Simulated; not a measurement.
# CsSe4Cl (built on the sites of a database entry of CsClO4): cost and accuracy of phonon frequencies, part 3 of 4

Aim: how much do the phonons of CsSe4Cl (built on the sites of a database entry of CsClO4) hang on the functional and the potentials, and what does each cost?

DFT PBEsol, scalar-relativistic, plane waves, PAW (the session's first sound run).

So far, highest optical mode at the zone centre (no LO-TO term) (cm⁻¹): step 5 (phonons at this level, cutoff 420 eV, spin none, PBEsol, PAW) 230; step 7 (LDA, PAW, cell volume -4.4 %) 236; step 9 (PBE, PAW, cell volume +7.5 %) 217.

The structure was built from a prototype and need not be the compound's stable phase.

## Step 10: Relaxation at the next level, cutoff 420 eV, spin none (run 3)

revPBE binds more weakly than PBE, so it marks the soft end of the GGA family. The cell is relaxed at this level first, starting from the base cell; the level goes from PBEsol, PAW to revPBE, PAW.

This step: DFT revPBE, scalar-relativistic, plane waves, PAW.

input.yaml reads:

```yaml
crystal:
  lattice:
    - [0.0, 4.9159953099, 4.9159953099]
    - [4.9159953099, 0.0, 4.9159953099]
    - [4.9159953099, 4.9159953099, 0.0]
  atoms:
    - { symbol: Cs, position: [0.5, 0.5, 0.5] }
    - { symbol: Cl, position: [0.0, 0.0, 0.0] }
    - { symbol: Se, position: [0.1512066273, 0.1512066273, 0.1512066273] }
    - { symbol: Se, position: [0.5463801182, 0.1512066273, 0.1512066273] }
    - { symbol: Se, position: [0.1512066273, 0.1512066273, 0.5463801182] }
    - { symbol: Se, position: [0.1512066273, 0.5463801182, 0.1512066273] }
kpoints:
  mp_grid: { grid: [6, 6, 6] }
hamiltonian:
  xc: revpbe
scf:
  occupations: { method: methfessel_paxton, width: 0.2 }
output:
  forces: true
  stress: true
  eigenvalues: true
relax:
  adjacent_minimum: "off"
  f_tol: 0.001
  max_steps: 60
  cell: { stress_tol: 0.01 }
```

On the command line:

```console
dft run input.yaml --threads 8 --pin off --max-ram 14336MiB --backend cpu --events-out ev --progress --plain --runs-dir out
```

Numbers of over 12 decimals in the logs are rounded to 6 here.

The program printed:

```text
[...]
Crystal: 6 atoms, lattice volume = 237.610 Å³
Basis set: ecut = 420 eV, 4645 PW (Γ), exchange–correlation on 96×96×96 points (8 copies of the dense FFT grid, shifted against one another)
Bands: 48, of which v1, the nominal top of the filled ones, is band 40 counted from 1 (39 counted from 0)
Symmetry: 24 space group operations
[...]
- [0, 5.128829, 5.128829]
    - [5.128829, 0, 5.128829]
    - [5.128829, 5.128829, 0]
  atoms:
    - { symbol: Cs, position: [0.500000, 0.500000, 0.500000] }
    - { symbol: Cl, position: [0, 5.660675815621797e-19, -1.5438206769878265e-19] }
    - { symbol: Se, position: [0.153720, 0.153720, 0.153720] }
    - { symbol: Se, position: [0.538841, 0.153720, 0.153720] }
    - { symbol: Se, position: [0.153720, 0.153720, 0.538841] }
    - { symbol: Se, position: [0.153720, 0.538841, 0.153720] }
[key lines of the parts left out:]
SCF converged after 11 iterations
Free energy (F): -28653.151649 eV
Fermi energy:    3.146357 eV
P = ⅓ Tr σ = 0.0096 GPa (0.096 kbar)
```

It took 11 s on 8 threads of Arm Neoverse V2, shared host; peak memory 0.95 GiB; 78 s of CPU time.

The steps of the relaxation:

```
step  energy less that of the first step (eV)  largest force component (eV/Å)  pressure (GPa)  volume (Å³)
   1                                   0.0000                          0.0481            2.32       237.61
   2                                  -0.1442                          0.1929            0.50       255.10
   3                                  -0.1939                          0.0807            0.20       268.85
   4                                  -0.1970                          0.0003            0.01       269.83
  5*                                  -0.1975                          0.0005            0.01       269.83
```

Relaxation steps marked * repeat the geometry before them on a plane-wave basis chosen anew for their cell, so energy and pressure can jump there.

Forces are held to the 24 operations that the run works with; a distortion that breaks them can't arise in this run.

```
conventional cell, symmetrised  before   after   change
                         a (Å)   9.832  10.258   +4.3 %
                         b (Å)   9.832  10.258   +4.3 %
                         c (Å)   9.832  10.258   +4.3 %
              volume (Å³/atom)   39.60   44.97  +13.6 %
```

The atoms that moved most (Å, as changes of fractional coordinates times the final cell):

```
atom      dx      dy      dz  length
 Se5  -0.026  -0.026   0.026   0.045
 Se6  -0.026   0.026  -0.026   0.045
 Se4   0.026  -0.026  -0.026   0.045
 Se3   0.026   0.026   0.026   0.045
```

Final coordinates:

```cif
data_structure
_symmetry_space_group_name_H-M 'P 1'
_symmetry_Int_Tables_number 1
_cell_length_a 7.2533
_cell_length_b 7.2533
_cell_length_c 7.2533
_cell_angle_alpha 60.000
_cell_angle_beta 60.000
_cell_angle_gamma 60.000
_cell_volume 269.83
loop_
_atom_site_label
_atom_site_type_symbol
_atom_site_fract_x
_atom_site_fract_y
_atom_site_fract_z
_atom_site_occupancy
Cs1 Cs 0.50000 0.50000 0.50000 1
Cl2 Cl 0.00000 0.00000 0.00000 1
Se3 Se 0.15372 0.15372 0.15372 1
Se4 Se 0.53884 0.15372 0.15372 1
Se5 Se 0.15372 0.15372 0.53884 1
Se6 Se 0.15372 0.53884 0.15372 1
```

The volume is 44.97 Å³/atom, +13.6 % against the base level.

## Step 11: Phonons at this level, cutoff 420 eV, spin none (run 4)

Phonons at this level's own cell.

input.yaml reads:

```yaml
crystal:
  lattice:
    - [0.0, 5.1288289919, 5.1288289919]
    - [5.1288289919, 0.0, 5.1288289919]
    - [5.1288289919, 5.1288289919, 0.0]
  atoms:
    - { symbol: Cs, position: [0.5, 0.5, 0.5] }
    - { symbol: Cl, position: [0.0, 0.0, 0.0] }
    - { symbol: Se, position: [0.1537195951, 0.1537195951, 0.1537195951] }
    - { symbol: Se, position: [0.5388412148, 0.1537195951, 0.1537195951] }
    - { symbol: Se, position: [0.1537195951, 0.1537195951, 0.5388412148] }
    - { symbol: Se, position: [0.1537195951, 0.5388412148, 0.1537195951] }
kpoints:
  mp_grid: { grid: [6, 6, 6] }
hamiltonian:
  xc: revpbe
scf:
  occupations: { method: methfessel_paxton, width: 0.2 }
output:
  eigenvalues: true
phonons:
  method: dfpt
```

The program printed:

```text
[...]
Crystal: 6 atoms, lattice volume = 269.827 Å³
Basis set: ecut = 420 eV, 5209 PW (Γ), exchange–correlation on 100×100×100 points (8 copies of the dense FFT grid, shifted against one another)
Bands: 48, of which v1, the nominal top of the filled ones, is band 40 counted from 1 (39 counted from 0)
Symmetry: 24 space group operations
k-points: 68 of 216 (irreducible under 2 space group operations, time reversal used)
[...]
k-point 1: bands = [... 36 lower, 0.7927, 0.7927, 3.1994, 3.1994, 3.3089, 4.0165, 4.1638, 4.1638, ... 4 higher]
  k-point 2: bands = [... 36 lower, 0.6918, 0.6918, 3.0364, 3.0364, 3.3130, 3.9286, 4.2979, 4.2979, ... 4 higher]
  k-point 67: bands = [... 36 lower, 0.6604, 0.6604, 2.9695, 2.9695, 3.3150, 3.8905, 4.3516, 4.3516, ... 4 higher]
[...]
ASR residual: 6.007e-5 → 0.000e0 eV/Å²; symmetrization residual: 6.137e-6 eV/Å²
  ASR residual per site (eV/Å²): 1.13e-5 6.01e-5 3.37e-5 3.37e-5 3.37e-5 3.37e-5
[...]
[key lines of the parts left out:]
SCF converged after 11 iterations
Free energy (F): -28653.151649 eV
Fermi energy:    3.146358 eV
```

Elapsed: 54 s, on 8 threads; peak memory 3.3 GiB.

The highest optical mode at the zone centre (no LO-TO term) is 210.4 cm⁻¹, -19.2 cm⁻¹ against the base run, at a volume +13.6 % from the base. Acoustic zeros apart, the lowest mode solved is imaginary, 143.8i cm⁻¹, so the energy falls along it.

## Step 12: Relaxation at the next level, cutoff 250 eV, spin none

This rung keeps the level and lowers the cutoff, to see what a cheap basis costs in accuracy. The cell is relaxed at this level first, starting from the base cell; the level goes from PBEsol, PAW to PBEsol, PAW, 250 eV, with a cutoff of 250 eV.

This step: DFT PBEsol, scalar-relativistic, plane waves, PAW.

input.yaml reads:

```yaml
crystal:
  lattice:
    - [0.0, 4.9159953099, 4.9159953099]
    - [4.9159953099, 0.0, 4.9159953099]
    - [4.9159953099, 4.9159953099, 0.0]
  atoms:
    - { symbol: Cs, position: [0.5, 0.5, 0.5] }
    - { symbol: Cl, position: [0.0, 0.0, 0.0] }
    - { symbol: Se, position: [0.1512066273, 0.1512066273, 0.1512066273] }
    - { symbol: Se, position: [0.5463801182, 0.1512066273, 0.1512066273] }
    - { symbol: Se, position: [0.1512066273, 0.1512066273, 0.5463801182] }
    - { symbol: Se, position: [0.1512066273, 0.5463801182, 0.1512066273] }
kpoints:
  mp_grid: { grid: [6, 6, 6] }
hamiltonian:
  xc: pbesol
scf:
  occupations: { method: methfessel_paxton, width: 0.2 }
output:
  forces: true
  stress: true
  eigenvalues: true
  write_density: true
  write_potential: true
  elf: true
  volumetric_format: npy
basis:
  ecutwfc: 250.0
relax:
  adjacent_minimum: "off"
  f_tol: 0.001
  max_steps: 60
  cell: { stress_tol: 0.01 }
```

The program printed:

```text
Warning: basis.ecutwfc = 250 eV is below the records' recommended 420 eV, and the density's cutoff is lower with it unless basis.ecutrho_ratio is high enough to keep the records' density cutoff: compare with a run at a higher cutoff
[...]
Crystal: 6 atoms, lattice volume = 237.610 Å³
[...]
cell:  # Å, volume = 237.5916 Å³
    - [0, 4.915870, 4.915870]
    - [4.915870, 0, 4.915870]
    - [4.915870, 4.915870, 0]
  atoms:
    - { symbol: Cs, position: [0.5, 0.5, 0.5] }
    - { symbol: Cl, position: [0, 0, 0] }
    - { symbol: Se, position: [0.151091, 0.151091, 0.151091] }
    - { symbol: Se, position: [0.546727, 0.151091, 0.151091] }
    - { symbol: Se, position: [0.151091, 0.151091, 0.546727] }
    - { symbol: Se, position: [0.151091, 0.546727, 0.151091] }
[key lines of the parts left out:]
SCF converged after 8 iterations
Free energy (F): -28341.253195 eV
Fermi energy:    3.961383 eV
P = ⅓ Tr σ = 0.0036 GPa (0.036 kbar)
```

Run time: 6.1 s. Hardware: 8 threads; peak memory 0.59 GiB.

Relaxation path:

```
step  energy less that of the first step (eV)  largest force component (eV/Å)  pressure (GPa)  volume (Å³)
   1                                   0.0000                          0.0164            0.02       237.61
   2                                   0.0076                          0.0065           -0.06       237.75
   3                                  -0.0130                          0.0032            0.06       237.37
   4                                  -0.0011                          0.0000            0.00       237.59
  5*                                   0.0094                          0.0001            0.00       237.59
```

Relaxation steps marked * repeat the geometry before them on a plane-wave basis chosen anew for their cell, so energy and pressure can jump there. Relaxation step 3 was tried and not accepted.

Forces are held to the 24 operations that the run works with; a distortion that breaks them can't arise in this run.

```
conventional cell, symmetrised  before  after  change
                         a (Å)   9.832  9.832  -0.0 %
                         b (Å)   9.832  9.832  -0.0 %
                         c (Å)   9.832  9.832  -0.0 %
              volume (Å³/atom)   39.60  39.60  -0.0 %
```

Final coordinates:

```cif
data_structure
_symmetry_space_group_name_H-M 'P 1'
_symmetry_Int_Tables_number 1
_cell_length_a 6.9521
_cell_length_b 6.9521
_cell_length_c 6.9521
_cell_angle_alpha 60.000
_cell_angle_beta 60.000
_cell_angle_gamma 60.000
_cell_volume 237.59
loop_
_atom_site_label
_atom_site_type_symbol
_atom_site_fract_x
_atom_site_fract_y
_atom_site_fract_z
_atom_site_occupancy
Cs1 Cs 0.50000 0.50000 0.50000 1
Cl2 Cl 0.00000 0.00000 0.00000 1
Se3 Se 0.15109 0.15109 0.15109 1
Se4 Se 0.54673 0.15109 0.15109 1
Se5 Se 0.15109 0.15109 0.54673 1
Se6 Se 0.15109 0.54673 0.15109 1
```

The volume is 39.60 Å³/atom, -0.0 % against the base level.

## Step 13: Phonons at this level, cutoff 250 eV, spin none

Phonons at this level's own cell.

input.yaml reads:

```yaml
crystal:
  lattice:
    - [0.0, 4.9158699888, 4.9158699888]
    - [4.9158699888, 0.0, 4.9158699888]
    - [4.9158699888, 4.9158699888, 0.0]
  atoms:
    - { symbol: Cs, position: [0.5, 0.5, 0.5] }
    - { symbol: Cl, position: [0.0, 0.0, 0.0] }
    - { symbol: Se, position: [0.1510910682, 0.1510910682, 0.1510910682] }
    - { symbol: Se, position: [0.5467267955, 0.1510910682, 0.1510910682] }
    - { symbol: Se, position: [0.1510910682, 0.1510910682, 0.5467267955] }
    - { symbol: Se, position: [0.1510910682, 0.5467267955, 0.1510910682] }
kpoints:
  mp_grid: { grid: [6, 6, 6] }
hamiltonian:
  xc: pbesol
scf:
  occupations: { method: methfessel_paxton, width: 0.2 }
output:
  eigenvalues: true
basis:
  ecutwfc: 250.0
phonons:
  method: dfpt
```

The program printed:

```text
[...]
Crystal: 6 atoms, lattice volume = 237.592 Å³
Basis set: ecut = 250 eV, 2109 PW (Γ), exchange–correlation on 72×72×72 points (8 copies of the dense FFT grid, shifted against one another)
Bands: 48, of which v1, the nominal top of the filled ones, is band 40 counted from 1 (39 counted from 0)
Symmetry: 24 space group operations
[...]
k-point 1: bands = [... 36 lower, 1.6002, 1.6002, 4.0290, 4.0290, 4.2068, 4.9443, 5.1253, 5.1253, ... 4 higher]
  k-point 2: bands = [... 36 lower, 1.4215, 1.4215, 3.7873, 3.7873, 4.2131, 4.9054, 5.3201, 5.3201, ... 4 higher]
  k-point 67: bands = [... 36 lower, 1.3468, 1.3468, 3.6914, 3.6914, 4.2163, 4.8925, 5.3960, 5.3960, ... 4 higher]
[...]
ASR residual: 8.429e-5 → 0.000e0 eV/Å²; symmetrization residual: 5.377e-6 eV/Å²
  ASR residual per site (eV/Å²): 2.38e-5 1.37e-5 8.43e-5 8.43e-5 8.43e-5 8.43e-5
[...]
[key lines of the parts left out:]
SCF converged after 11 iterations
Free energy (F): -28341.253195 eV
Fermi energy:    3.961384 eV
```

Elapsed: 27 s, on 8 threads; peak memory 1.6 GiB; 3.2 min of CPU time.

Patterns of degenerate modes are one choice out of their space. The modes at Γ (shares of kinetic energy by element, %) (negative means imaginary):

```
mode  frequency (cm⁻¹)  symmetry  Cs %  Cl %  Se %
   1            -134.4        T2     1     1    98
   2            -134.4        T2     1     1    98
   3            -134.4        T2     1     1    98
   4            -113.3         E     0     0   100
   5            -113.3         E     0     0   100
   6               0.0  acoustic    27     7    65
   7               0.0  acoustic    27     7    65
   8               0.0  acoustic    27     7    65
   9              22.4        T2    72     3    25
  10              22.4        T2    72     3    25
  11              22.4        T2    72     3    25
  12              42.9        T1     0     0   100
  13              42.9        T1     0     0   100
  14              42.9        T1     0     0   100
  15             145.2        T2     0    89    11
  16             145.2        T2     0    89    11
  17             145.2        T2     0    89    11
  18             223.7        A1     0     0   100
```

The highest optical mode at the zone centre (no LO-TO term) is 223.7 cm⁻¹, -6.0 cm⁻¹ against the base run, at a volume -0.0 % from the base. Acoustic zeros apart, the lowest mode solved is imaginary, 134.4i cm⁻¹, so the energy falls along it.

## Step 14: Relaxation at the next level, cutoff 420 eV, spin spin-orbit

PBE is the common GGA; it tends to give cells a little large. Spin-orbit coupling is switched on, since it can soften modes where heavy elements set the states near the gap or the Fermi level. The cell is relaxed at this level first, starting from the base cell; the level goes from PBEsol, PAW to PBE+SOC, PAW. More than one thing changes, so a shift can't be laid on one alone.

This step: DFT PBE, spin-orbit coupling, plane waves, PAW.

input.yaml reads:

```yaml
crystal:
  lattice:
    - [0.0, 4.9159953099, 4.9159953099]
    - [4.9159953099, 0.0, 4.9159953099]
    - [4.9159953099, 4.9159953099, 0.0]
  atoms:
    - { symbol: Cs, position: [0.5, 0.5, 0.5] }
    - { symbol: Cl, position: [0.0, 0.0, 0.0] }
    - { symbol: Se, position: [0.1512066273, 0.1512066273, 0.1512066273] }
    - { symbol: Se, position: [0.5463801182, 0.1512066273, 0.1512066273] }
    - { symbol: Se, position: [0.1512066273, 0.1512066273, 0.5463801182] }
    - { symbol: Se, position: [0.1512066273, 0.5463801182, 0.1512066273] }
kpoints:
  mp_grid: { grid: [6, 6, 6] }
hamiltonian:
  xc: pbe
  pseudopotentials: { kind: paw_fr }
scf:
  occupations: { method: methfessel_paxton, width: 0.2 }
output:
  forces: true
  stress: true
  eigenvalues: true
  write_density: true
  write_potential: true
  elf: true
  volumetric_format: npy
magnetization:
  noncollinear: true
  spin_orbit: true
relax:
  adjacent_minimum: "off"
  f_tol: 0.001
  max_steps: 60
  cell: { stress_tol: 0.01 }
```

The program printed:

```text
[...]
non-collinear run that drives no moment, with spin-orbit: no starting moment large enough to seed its density (crystal.atoms[].spin), no starting occupations that ask for one, no magnetisation constraint and no magnetic field, so the semilocal B_xc is pinned to zero
Crystal: 6 atoms, lattice volume = 237.610 Å³
[...]
- [5.045512, 5.045512, 0]
  atoms:
    - { symbol: Cs, position: [0.500000, 0.500000, 0.500000] }
    - { symbol: Cl, position: [-2.205458109982487e-19, 2.7935802726444847e-19, 0] }
    - { symbol: Se, position: [0.152500, 0.152500, 0.152500] }
    - { symbol: Se, position: [0.542500, 0.152500, 0.152500] }
    - { symbol: Se, position: [0.152500, 0.152500, 0.542500] }
    - { symbol: Se, position: [0.152500, 0.542500, 0.152500] }
[key lines of the parts left out:]
SCF converged after 10 iterations
Magnetization: |M| = 0.0000 μB,  M = (+0.0000, +0.0000, +0.0000) μB
Free energy (F): -28631.218524 eV
Fermi energy:    3.442039 eV
P = ⅓ Tr σ = -0.0046 GPa (-0.046 kbar)
```

Wall time 95 s (8 threads); peak memory 3.5 GiB.

The volume is 42.81 Å³/atom, +8.1 % against the base level.

[end of part 3 of 4]

[Logs are printed without paths, hosts, clocks, repeated set-up lines and the standing remarks that a program may print on its own settings, such as how far it seeks lower states.]

[Hosts, paths, dates, database ids (printed as entryN), source tags and the programs' standing remarks are cut or masked in the printed files.]
